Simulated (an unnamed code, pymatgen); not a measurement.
## Powder indexing, worked

A single-phase powder gives the lines below with neutrons of λ = 2.0775 Å. It contains Pd and Al.

Simulated with pymatgen: kinematic powder neutron diffraction, constant wavelength, bound coherent scattering lengths of natural elements, Lorentz factor 1/(sin² θ cos θ), nuclear scattering alone; isotropic B of 0.4 Å² (Pd) and 0.55 Å² (Al). In this Laue class inequivalent planes fall at the same angle; a line is named by one strong member, which may differ between radiations. Listed are lines of intensity 1 or more between 0° and 115°.

| 2θ (°) | I |
| --- | --- |
| 33.851 | 1.1 |
| 45.682 | 5.5 |
| 50.870 | 2.0 |
| 52.701 | 1.3 |
| 54.046 | 100.0 |
| 57.526 | 5.4 |
| 58.053 | 24.8 |
| 64.521 | 70.3 |
| 71.219 | 1.1 |
| 73.394 | 1.4 |
| 88.014 | 10.4 |
| 94.682 | 48.1 |
| 101.399 | 32.0 |
| 104.545 | 1.4 |
| 111.927 | 13.1 |
| 112.518 | 10.9 |

**Task.** Index the lines, give the cell and say what the absences tell of the space group.

A cell with hexagonal axes accounts for every line: 1/d² = 4(h² + hk + k²)/(3a²) + l²/c². Least squares over the listed lines gives 4/(3a²) = 0.167072 and 1/c² = 0.000970 Å⁻².

```
 2θ (°)  1/d² obs     hkl  1/d² calc
 33.851   0.07855     009    0.07855
 45.682   0.13965  0 0 12    0.13965
 50.870   0.17095     012    0.17095
 52.701   0.18259     104    0.18259
 54.046   0.19132     015    0.19132
 57.526   0.21459     107    0.21459
 58.053   0.21819  0 0 15    0.21820
 64.521   0.26405  1 0 10    0.26405
 71.219   0.31420  0 0 18    0.31420
 73.394   0.33096  1 0 13    0.33096
 88.014   0.44733  0 1 17    0.44733
 94.682   0.50122     110    0.50122
101.399   0.55498  0 1 20    0.55497
104.545   0.57977     119    0.57977
111.927   0.63643  1 0 22    0.63643
112.518   0.64086  1 1 12    0.64086
```

Cell: a = 2.8250 Å, c = 32.1121 Å; volume 221.9 Å³.

All indices obey -h+k+l=3n, so the lattice is rhombohedrally centred (R). The space group sets no further condition on zones or rows. Absences alone leave R3, R-3, R32, R3m and R-3m; intensities must choose among them.

The lines alone don't give the cell's content. In the model, 3 formula units of AlPd4 fill the cell, 14.8 Å³ a site, density 10.16 g/cm³.

Structure used (AlPd4, R-3m (no. 166)):

| site | atom | x | y | z |
| --- | --- | --- | --- | --- |
| 6c | Pd | 2/3 | 1/3 | 0.7265 |
| 6c | Pd | 0 | 0 | 0.7982 |
| 3a | Al | 0 | 0 | 0 |

The structure is made up (other elements in a known structure type) and was relaxed with DFT (r2SCAN) in that symmetry; it need not be stable.

What the underlying runs cost (AlPd4), all on 4 threads of Arm Neoverse V2, shared host:

| program | run | level | atoms | k-mesh | cutoff | wall time |
| --- | --- | --- | --- | --- | --- | --- |
| pymatgen | neutron powder pattern | – | – | – | – | 1.2 s |
| unnamed code | cell relaxation | r2SCAN | 5 | 11×11×11 | 500 eV | 75 s |

[Logs are printed without paths, hosts, clocks, repeated set-up lines and the standing remarks that a program may print on its own settings, such as how far it seeks lower states.]

[A formula made up here can match a known compound.]
